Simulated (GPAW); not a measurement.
# Collinear magnetic orders of free-standing triangular Fe monolayer, spacing 3.024 A with GPAW

Wanted: the moments of free-standing triangular Fe monolayer, spacing 3.024 A and the energy of each order that was tried.

Method: PBE; plane waves with GPAW's PAW setups, scalar-relativistic, in GPAW 26.7.0.

**1. The structure**

The cell holds 1 atom: 1 Fe. Cell: a = 3.024 Å, b = 3.024 Å, c = 14.000 Å, α = 90.0°, β = 90.0°, γ = 120.0°. model lattice. Vacuum lies along c.

**2. Run 1 (ferro +)**

The parallel start comes first: it fits the smallest cell, keeps the most symmetry and shows whether parallel moments form.

The input, order1.py:

```python
import json
import numpy as np
from ase import Atoms
from ase.parallel import paropen, parprint
from gpaw import GPAW

atoms = Atoms(['Fe'],
    cell=[[3.024, 0.0, 0.0],
         [-1.512, 2.618861, 0.0],
         [0.0, 0.0, 14.0]],
    scaled_positions=[[0.0, 0.0, 0.5]],
    pbc=True,
    magmoms=[2.8])
atoms.calc = GPAW(mode={'name': 'pw', 'ecut': 550},
    xc='PBE',
    kpts={'size': (10, 10, 1), 'gamma': True},
    occupations={'name': 'fermi-dirac', 'width': 0.01},
    convergence={'density': 1e-05, 'energy': 1e-05},
    maxiter=200,
    eigensolver='rmm-diis',
    symmetry={'tolerance': 1e-4},
    txt='order1.txt')
e = atoms.get_potential_energy(force_consistent=True)
res = {'free_energy': e, 'energy_sigma0': atoms.get_potential_energy(), 'fermi_energy': atoms.calc.get_fermi_level()}
res['moments'] = atoms.get_magnetic_moments().tolist()
res['total'] = atoms.get_magnetic_moment()
parprint('site moments (muB):', np.round(res['moments'], 3))
parprint(f"total moment: {res['total']:.3f} muB")
parprint(f'free energy: {e:.6f} eV')
atoms.calc.write('order1.gpw')
with paropen('results.json', 'w') as f:
    json.dump(res, f)
```

Run with:

```console
$ OMP_NUM_THREADS=1 python3 order1.py > order1.log
```

The log of the run:

```text
site moments (muB): [3.109]
total moment: 3.220 muB
free energy: -6.457309 eV

--- order1.txt ---
Input parameters:
  mode=PW(ecut=550),
  convergence={'density': 1e-05, 'energy': 1e-05},
  eigensolver=RMMDIIS(niter=1, diis_steps=1, max_buffer_mem=209715200, trial_step=None),
  kpts=MonkhorstPack(size=(10, 10, 1), gamma=True),
  maxiter=200,
  occupations=Occupations(name='fermi-dirac', width=0.01),
  symmetry=Symmetry(tolerance=0.0001),
  xc=XC(name='PBE')

Diagonalizing LCAO Hamiltonian
Converting LCAO to pw mode

       Fe

Atoms  # Å, Bohr magnetons
|   | symbol |        x |        y |        z |    initial magnetic moments |
|---|--------|----------|----------|----------|-----------------------------|
| 0 |     Fe | 0.000000 | 0.000000 | 7.000000 | ( 0.0000,  0.0000,  2.8000) |

Unit cell  # Å
| periodic |         x |        y |         z |   lengths |     angles |
|----------|-----------|----------|-----------|-----------|------------|
|      yes |  3.024000 | 0.000000 |  0.000000 |  3.024000 |  90.000000 |
|      yes | -1.512000 | 2.618861 |  0.000000 |  3.024000 |  90.000000 |
|      yes |  0.000000 | 0.000000 | 14.000000 | 14.000000 | 119.999998 |

Number of symmetries: 24

BZ-sampling:
  Number of BZ points: 100
  Number of IBZ points: 14

  Monkhorst-Pack size: [10, 10, 1]
  Monkhorst-Pack shift: [0.05, 0.05, 0.0]

K-points  # in reciprocal-cell coordinates
|     |                                coordinates |     weight |
|-----|--------------------------------------------|------------|
|   0 | (  0.00000000,   0.00000000,   0.00000000) | 0.01000000 |
|   1 | (  0.10000000,   0.00000000,   0.00000000) | 0.06000000 |
|   2 | (  0.20000000,  -0.10000000,   0.00000000) | 0.06000000 |
|   3 | (  0.20000000,   0.00000000,   0.00000000) | 0.06000000 |
|   4 | (  0.30000000,  -0.10000000,   0.00000000) | 0.12000000 |
|   5 | (  0.30000000,   0.00000000,   0.00000000) | 0.06000000 |
|   6 | (  0.40000000,  -0.20000000,   0.00000000) | 0.06000000 |
|   7 | (  0.40000000,  -0.10000000,   0.00000000) | 0.12000000 |
|   8 | (  0.40000000,   0.00000000,   0.00000000) | 0.06000000 |
|   9 | (  0.40000000,   0.30000000,   0.00000000) | 0.06000000 |
| ... |                                            |            |
|  13 | (  0.50000000,   0.50000000,   0.00000000) | 0.03000000 |

Plane wave coefficients: 3264
Cutoff: 550.0 eV

Spin-components: 2 (collinear spins)
Bands:           9
Projectors:      6
Spin-degeneracy: 1
Datatype:        complex128

Parallelization:
  kpt:    1
  domain: 1
  band:   1

Density:
  Valence electrons: 8.0
  Components: 2
  Grid points: [18 18 80]
  Charge: 0.0  # |e|

Potential:
  Grid points: [18 18 80]

species:
  Fe:
    name:    Iron
    Z:       26.0
    valence: 8
    core:    18
    charge:  0.0  # [|e|]
    compensation charges:
      type: gauss
      rc: 0.33  # [Å]
      lmax: 2
    cutoffs:
      filter: 2.06  # [Å]
      core: 2.67  # [Å]
    projectors
    | kind |    occ | energy [eV] | rcut [Å] |
    |------|--------|-------------|----------|
    |   4s |  2.000 |      -5.291 |    1.164 |
    |   4p |  0.000 |      -1.326 |    1.058 |
    |   3d |  6.000 |      -7.505 |    1.058 |
    |    s |        |      21.920 |    1.164 |
    |    p |        |      25.885 |    1.058 |
    |    d |        |      19.706 |    1.058 |

    Using partial waves for Fe as LCAO basis

Reference energy: -34619.454600  # eV

eigensolver:
  RMMDIIS
  Converge bands: occupied

density mixing:
  MSR1-Mixer
  Pratt-step length: 0.05
  Maximum mixing coefficient: 0.75
  Old densities: 10
  SVD Regularization: 0.005
  Good broyden scale: 1.0
  Trust region scale: 1.0
  Backstep threshold: 4.0
  History deletion threshold: 6.0
  Fourier metric: weight=20.0, sigma=0.015

occupation numbers:
  Fermi-Dirac:
    width: 0.0100  # eV

poisson solver:
  ecut: 4400.0  # eV

xc functional:
  name: PBE with 2 nearest neighbor stencil

convergence criteria:
- Maximum integral of absolute [dens]ity change: 1e-05 electrons / valence electron
- Maximum [total energy] change in last 3 cyles: 1e-05 eV / valence electron
- Maximum integral of absolute [eigenst]ate change: 4e-08 eV^2 / valence electron
maximum number of iterations: 200

SCF iterations
|iter     |      energy | eigst |  dens |  magmom |
|---------|-------------|-------|-------|---------|
|iter:   1|       0s |   -6.392422 | +0.30 |       |  +2.8049|
|iter:   2|       1s |   -6.479553 | -0.56 | -0.70 |  +2.8197|
|iter:   3|       2s |   -6.320965 | -0.25 | -0.73 |  +2.9256|
|iter:   4|       2s |   -6.410645 | -1.19 | -1.08 |  +3.0964|
|iter:   5|       3s |   -6.450337 | -1.52 | -1.37 |  +3.2230|
|iter:   6|       3s |   -6.454769 | -2.09 | -1.88 |  +3.2307|
|iter:   7|       4s |   -6.456097 | -2.57 | -2.34 |  +3.2227|
|iter:   8|       4s |   -6.456552 | -2.87 | -2.77 |  +3.2213|
|iter:   9|       5s |   -6.456742 | -2.88 | -3.23 |  +3.2200|
|iter:  10|       6s |   -6.456845 | -3.42 | -3.18 |  +3.2200|
|iter:  11|       6s |   -6.456855 | -3.57 | -3.72 |  +3.2200|
|iter:  12|       7s |   -6.456940 | -4.27 | -4.00 |  +3.2200|
|iter:  13|       7s |   -6.456954 | -3.96 | -4.07 |  +3.2198|
|iter:  14|       8s |   -6.456958c| -4.99 | -3.70 |  +3.2200|
|iter:  15|       8s |   -6.456956c| -4.92 | -4.20 |  +3.2200|
|iter:  16|       9s |   -6.456960c| -5.66 | -4.61 |  +3.2200|
|iter:  17|      10s |   -6.456960c| -5.55 | -4.44 |  +3.2200|
|iter:  18|      10s |   -6.456961c| -6.27 | -4.79 |  +3.2200|
|iter:  19|      11s |   -6.456961c| -6.34 | -4.75 |  +3.2200|
|iter:  20|      11s |   -6.456961c| -6.34 | -5.14c|  +3.2200|
|iter:  21|      12s |   -6.456961c| -7.10 | -5.33c|  +3.2200|
|iter:  22|      12s |   -6.456961c| -7.41c| -5.60c|  +3.2200|

Converged in 22 steps
Energy contributions relative to reference atoms: (reference = -34619.454600)

Energy contributions:
  Kinetic:           7.086696
  Coulomb:          -5.990221
  Zero:             -0.042927
  External:          0.000000
  Xc:               -7.510161
  Entropy:          -0.000696
  Spinorbit:         0.000000
  ----------------------------
  Free energy:      -6.457309
  Extrapolated:     -6.456961

dipole moment: (-3.648212, -6.318890, -0.000070)  # |e|*Ang

Total magnetic moment: (0.000000, 0.000000, 3.219999)

Local magnetic moments
|        x |        y |        z |
|----------|----------|----------|
| 0.000000 | 0.000000 | 3.108544 |  # Fe   0

Fermi level: -2.358
Eigenvalues  # (at kpt = [0.000, 0.000, 0.000])
| band index |      eig [eV] | occ [0-1] |      eig [eV] | occ [0-1] |
|------------|---------------|-----------|---------------|-----------|
|          0 |        -7.012 |     1.000 |        -6.514 |     1.000 |
|          1 |        -5.456 |     1.000 |        -2.169 |     0.000 |
|          2 |        -4.843 |     1.000 |        -1.977 |     0.000 |
|          3 |        -4.843 |     1.000 |        -1.977 |     0.000 |
|          4 |        -4.599 |     1.000 |        -1.624 |     0.000 |
|          5 |        -4.599 |     1.000 |        -1.590 |     0.000 |
|          6 |        -1.874 |     0.000 |        -1.590 |     0.000 |
|          7 |        14.759 |     0.000 |        15.809 |     0.000 |
|          8 |        14.759 |     0.000 |        15.809 |     0.000 |

No gap
No difference between direct/indirect transitions
```

Run time: 16 s. Hardware: 1 MPI rank of Intel Xeon Platinum 8488C (Sapphire Rapids), shared host; peak memory 0.21 GiB.

Numbers from this step:

| Quantity | Value |
| --- | --- |
| magnetization | 3.220 μB |
| final state | ferromagnetic |
| largest moment | 3.109 μB |

After 22 cycles the largest moment stands at 3.11 μB.

**3. Order 2, typed as antiferro q=(0,1/2,0) +-**

Another pattern of signs weighs the neighbour shells otherwise.

The cell is doubled to 2 atoms to hold this order. Its mesh is chosen so that both cells sample the same points.

order2.py is the script of step 2 with these lines changed:

```diff
@@ -6,12 +6,13 @@
 
-atoms = Atoms(['Fe'],
+atoms = Atoms(['Fe', 'Fe'],
     cell=[[3.024, 0.0, 0.0],
-         [-1.512, 2.618861, 0.0],
+         [-3.024, 5.237722, 0.0],
          [0.0, 0.0, 14.0]],
-    scaled_positions=[[0.0, 0.0, 0.5]],
+    scaled_positions=[[0.0, 0.0, 0.5],
+         [0.0, 0.5, 0.5]],
     pbc=True,
-    magmoms=[2.8])
+    magmoms=[2.8, -2.8])
 atoms.calc = GPAW(mode={'name': 'pw', 'ecut': 550},
     xc='PBE',
-    kpts={'size': (10, 10, 1), 'gamma': True},
+    kpts={'size': (10, 5, 1), 'gamma': True},
     occupations={'name': 'fermi-dirac', 'width': 0.01},
@@ -21,3 +22,3 @@
     symmetry={'tolerance': 1e-4},
-    txt='order1.txt')
+    txt='order2.txt')
 e = atoms.get_potential_energy(force_consistent=True)
@@ -29,3 +30,3 @@
 parprint(f'free energy: {e:.6f} eV')
-atoms.calc.write('order1.gpw')
+atoms.calc.write('order2.gpw')
 with paropen('results.json', 'w') as f:
```

Run with:

```console
$ OMP_NUM_THREADS=1 python3 order2.py > order2.log
```

The log of the run:

```text
site moments (muB): [ 3.034 -3.034]
total moment: -0.000 muB
free energy: -12.629968 eV

--- order2.txt ---
Input parameters:
  mode=PW(ecut=550),
  convergence={'density': 1e-05, 'energy': 1e-05},
  eigensolver=RMMDIIS(niter=1, diis_steps=1, max_buffer_mem=209715200, trial_step=None),
  kpts=MonkhorstPack(size=(10, 5, 1), gamma=True),
  maxiter=200,
  occupations=Occupations(name='fermi-dirac', width=0.01),
  symmetry=Symmetry(tolerance=0.0001),
  xc=XC(name='PBE')

Diagonalizing LCAO Hamiltonian
Converting LCAO to pw mode

         Fe
           Fe

Atoms  # Å, Bohr magnetons
|   | symbol |         x |        y |        z |    initial magnetic moments |
|---|--------|-----------|----------|----------|-----------------------------|
| 0 |     Fe |  0.000000 | 0.000000 | 7.000000 | ( 0.0000,  0.0000,  2.8000) |
| 1 |     Fe | -1.512000 | 2.618861 | 7.000000 | ( 0.0000,  0.0000, -2.8000) |

Unit cell  # Å
| periodic |         x |        y |         z |   lengths |     angles |
|----------|-----------|----------|-----------|-----------|------------|
|      yes |  3.024000 | 0.000000 |  0.000000 |  3.024000 |  90.000000 |
|      yes | -3.024000 | 5.237722 |  0.000000 |  6.048000 |  90.000000 |
|      yes |  0.000000 | 0.000000 | 14.000000 | 14.000000 | 119.999998 |

Number of symmetries: 4

BZ-sampling:
  Number of BZ points: 50
  Number of IBZ points: 26

  Monkhorst-Pack size: [10, 5, 1]
  Monkhorst-Pack shift: [0.05, 0.0, 0.0]

Plane wave coefficients: 6528
Cutoff: 550.0 eV

Spin-components: 2 (collinear spins)
Bands:           14
Projectors:      12
Spin-degeneracy: 1
Datatype:        complex128

Parallelization:
  kpt:    1
  domain: 1
  band:   1

Density:
  Valence electrons: 16.0
  Components: 2
  Grid points: [18 35 80]
  Charge: 0.0  # |e|

Potential:
  Grid points: [18 35 80]

[... setups left out ...]
Reference energy: -69238.909200  # eV

eigensolver:
  RMMDIIS
  Converge bands: occupied

density mixing:
  MSR1-Mixer
  Pratt-step length: 0.05
  Maximum mixing coefficient: 0.75
  Old densities: 10
  SVD Regularization: 0.005
  Good broyden scale: 1.0
  Trust region scale: 1.0
  Backstep threshold: 4.0
  History deletion threshold: 6.0
  Fourier metric: weight=20.0, sigma=0.015

occupation numbers:
  Fermi-Dirac:
    width: 0.0100  # eV

poisson solver:
  ecut: 4400.0  # eV

xc functional:
  name: PBE with 2 nearest neighbor stencil

convergence criteria:
- Maximum integral of absolute [dens]ity change: 1e-05 electrons / valence electron
- Maximum [total energy] change in last 3 cyles: 1e-05 eV / valence electron
- Maximum integral of absolute [eigenst]ate change: 4e-08 eV^2 / valence electron
maximum number of iterations: 200

SCF iterations
|iter     |      energy | eigst |  dens |  magmom |
|---------|-------------|-------|-------|---------|
|iter:   1|       0s |  -12.482645 | +0.27 |       |  +0.0000|
|iter:   2|       3s |  -12.630331 | -0.51 | -0.69 |  +0.0000|
|iter:   3|       5s |  -12.300678 | -0.21 | -0.76 |  -0.0000|
|iter:   4|       8s |  -12.486656 | -1.06 | -1.06 |  +0.0009|
|iter:   5|      11s |  -12.621757 | -1.10 | -1.33 |  -0.0183|
|iter:   6|      13s |  -12.603170 | -1.15 | -1.00 |  +0.0156|
|iter:   7|      16s |  -12.593728 | -1.65 | -1.10 |  -0.0060|
|iter:   8|      18s |  -12.598823 | -2.21 | -1.84 |  -0.0033|
|iter:   9|      21s |  -12.603092 | -2.69 | -2.10 |  -0.0017|
|iter:  10|      24s |  -12.607876 | -2.30 | -2.23 |  -0.0024|
[... 83 iterations left out ...]
|iter:  94|     244s |  -12.628788c| -6.01 | -4.66 |  -0.0001|
|iter:  95|     246s |  -12.628788c| -7.22 | -4.87 |  -0.0001|
|iter:  96|     249s |  -12.628788c| -6.01 | -4.86 |  -0.0001|
|iter:  97|     251s |  -12.628788c| -6.97 | -5.10c|  -0.0001|
|iter:  98|     254s |  -12.628788c| -6.52 | -5.08c|  -0.0000|
|iter:  99|     257s |  -12.628788c| -7.24 | -5.18c|  -0.0000|
|iter: 100|     259s |  -12.628788c| -6.87 | -5.27c|  -0.0000|
|iter: 101|     262s |  -12.628788c| -7.29 | -5.38c|  -0.0000|
|iter: 102|     264s |  -12.628788c| -7.08 | -5.50c|  -0.0000|
|iter: 103|     267s |  -12.628788c| -7.91c| -5.67c|  -0.0000|

Converged in 103 steps
Energy contributions relative to reference atoms: (reference = -69238.909200)

Energy contributions:
  Kinetic:          17.243251
  Coulomb:         -14.221118
  Zero:             -0.094651
  External:          0.000000
  Xc:              -15.555090
  Entropy:          -0.002360
  Spinorbit:         0.000000
  ----------------------------
  Free energy:     -12.629968
  Extrapolated:    -12.628788

dipole moment: (-7.294353, -12.634243, -0.000138)  # |e|*Ang

Total magnetic moment: (0.000000, 0.000000, -0.000004)

Local magnetic moments
|        x |        y |         z |
|----------|----------|-----------|
| 0.000000 | 0.000000 |  3.034438 |  # Fe   0
| 0.000000 | 0.000000 | -3.034441 |  # Fe   1

Fermi level: -2.187
Eigenvalues  # (at kpt = [0.000, 0.000, 0.000])
| band index |      eig [eV] | occ [0-1] |      eig [eV] | occ [0-1] |
|------------|---------------|-----------|---------------|-----------|
|          0 |        -6.762 |     1.000 |        -6.762 |     1.000 |
|          1 |        -5.410 |     1.000 |        -5.410 |     1.000 |
|          2 |        -5.348 |     1.000 |        -5.348 |     1.000 |
|          3 |        -4.884 |     1.000 |        -4.884 |     1.000 |
|          4 |        -4.447 |     1.000 |        -4.447 |     1.000 |
|          5 |        -4.212 |     1.000 |        -4.212 |     1.000 |
|          6 |        -2.722 |     1.000 |        -2.722 |     1.000 |
|          7 |        -1.862 |     0.000 |        -1.862 |     0.000 |
|          8 |        -1.845 |     0.000 |        -1.845 |     0.000 |
|          9 |        -1.732 |     0.000 |        -1.732 |     0.000 |
|         10 |        -1.558 |     0.000 |        -1.558 |     0.000 |
|         11 |        -1.299 |     0.000 |        -1.299 |     0.000 |
|         12 |        -1.193 |     0.000 |        -1.193 |     0.000 |
|         13 |         1.103 |     0.000 |         1.103 |     0.000 |

No gap
No difference between direct/indirect transitions
```

The job ended after 4.6 min (1 MPI rank; peak memory 0.37 GiB).

Numbers from this step:

- magnetization: 0 μB
- final state: antiferromagnetic
- largest moment: 3.034 μB

It lies 142 meV a seeded atom over the first start, and its largest moment is 3.03 μB against 3.11 μB.

**4. Order 3, typed as no spin polarisation**

A run without seeds gives the energy of the state without moments.

The input, nospin.py:

```python
import json
import numpy as np
from ase import Atoms
from ase.parallel import paropen, parprint
from gpaw import GPAW

atoms = Atoms(['Fe'],
    cell=[[3.024, 0.0, 0.0],
         [-1.512, 2.618861, 0.0],
         [0.0, 0.0, 14.0]],
    scaled_positions=[[0.0, 0.0, 0.5]],
    pbc=True)
atoms.calc = GPAW(mode={'name': 'pw', 'ecut': 550},
    xc='PBE',
    kpts={'size': (10, 10, 1), 'gamma': True},
    occupations={'name': 'fermi-dirac', 'width': 0.01},
    convergence={'density': 1e-05, 'energy': 1e-05},
    maxiter=200,
    eigensolver='rmm-diis',
    symmetry={'tolerance': 1e-4},
    txt='nospin.txt')
e = atoms.get_potential_energy(force_consistent=True)
res = {'free_energy': e, 'energy_sigma0': atoms.get_potential_energy(), 'fermi_energy': atoms.calc.get_fermi_level()}
parprint(f'free energy: {e:.6f} eV')
atoms.calc.write('nospin.gpw')
with paropen('results.json', 'w') as f:
    json.dump(res, f)
```

Run with:

```console
$ OMP_NUM_THREADS=1 python3 nospin.py > nospin.log
```

The log of the run:

```text
free energy: -4.763481 eV

--- nospin.txt ---
Input parameters:
  mode=PW(ecut=550),
  convergence={'density': 1e-05, 'energy': 1e-05},
  eigensolver=RMMDIIS(niter=1, diis_steps=1, max_buffer_mem=209715200, trial_step=None),
  kpts=MonkhorstPack(size=(10, 10, 1), gamma=True),
  maxiter=200,
  occupations=Occupations(name='fermi-dirac', width=0.01),
  symmetry=Symmetry(tolerance=0.0001),
  xc=XC(name='PBE')

[...]
|------------|---------------|-----------|
|          0 |        -6.911 |     2.000 |
|          1 |        -3.865 |     2.000 |
|          2 |        -3.768 |     2.000 |
|          3 |        -3.768 |     2.000 |
|          4 |        -3.174 |     0.000 |
|          5 |        -3.174 |     0.000 |
|          6 |        -1.794 |     0.000 |
|          7 |        15.126 |     0.000 |
|          8 |        15.126 |     0.000 |

No gap
No difference between direct/indirect transitions


[key lines of the parts left out:]
Free energy:      -4.763481
Converged in 22 steps
dipole moment: (-3.645436, -6.314080, -0.000070)  # |e|*Ang
Fermi level: -3.400
```

The job ended after 10 s (1 MPI rank; peak memory 0.17 GiB).

This step gave:

```yaml
final_state: non-magnetic (no spin polarisation)
```

It lies 1694 meV a seeded atom over the first start.

**5. The states side by side**

These are free energies at a smearing of 0.01 eV, so its entropy term is in the differences. They are divided by the number of seeded atoms, so that cells of unlike size compare. Wavevectors q in the names are fractions of the reciprocal vectors of the first run's cell.

Orders:

```tsv
start	final state	typed order kept	energy over the lowest (meV a seeded atom)	largest site moment (μB)	net moment (μB a primitive cell)	mesh matched	CPU time (s)
ferro +	ferromagnetic	yes	0	3.109	3.22	yes	15.82
antiferro q=(0,1/2,0) +-	antiferromagnetic	yes	142.3	3.034	0	yes	274.5
no spin polarisation	non-magnetic	-	1694	0	0	yes	9.86
```

**6. Results**

- lowest state found: ferromagnetic (typed ferro +)
- largest site moment: 3.11 μB
- next state: antiferromagnetic, 142 meV a seeded atom higher
- energy gained by spin polarisation: 1694 meV a seeded atom

The lowest state found is ferromagnetic, reached from the start ferro +, with moments up to 3.11 μB. The next state costs 142 meV a seeded atom. This is the lowest of 3 finished starts, no proof of the ground state.

[Logs and program files are shortened in this print: banners, set-up blocks, solver, clock and traceback lines can be left out without a mark of their own.]

[Logs are printed without paths, hosts, clocks, repeated set-up lines and the standing remarks that a program may print on its own settings, such as how far it seeks lower states.]

[Hosts, paths, dates, database ids (printed as entryN), source tags and the programs' standing remarks are cut or masked in the printed files.]

[Where a cell is said to come from a database of computed structures, the database is the Materials Project.]
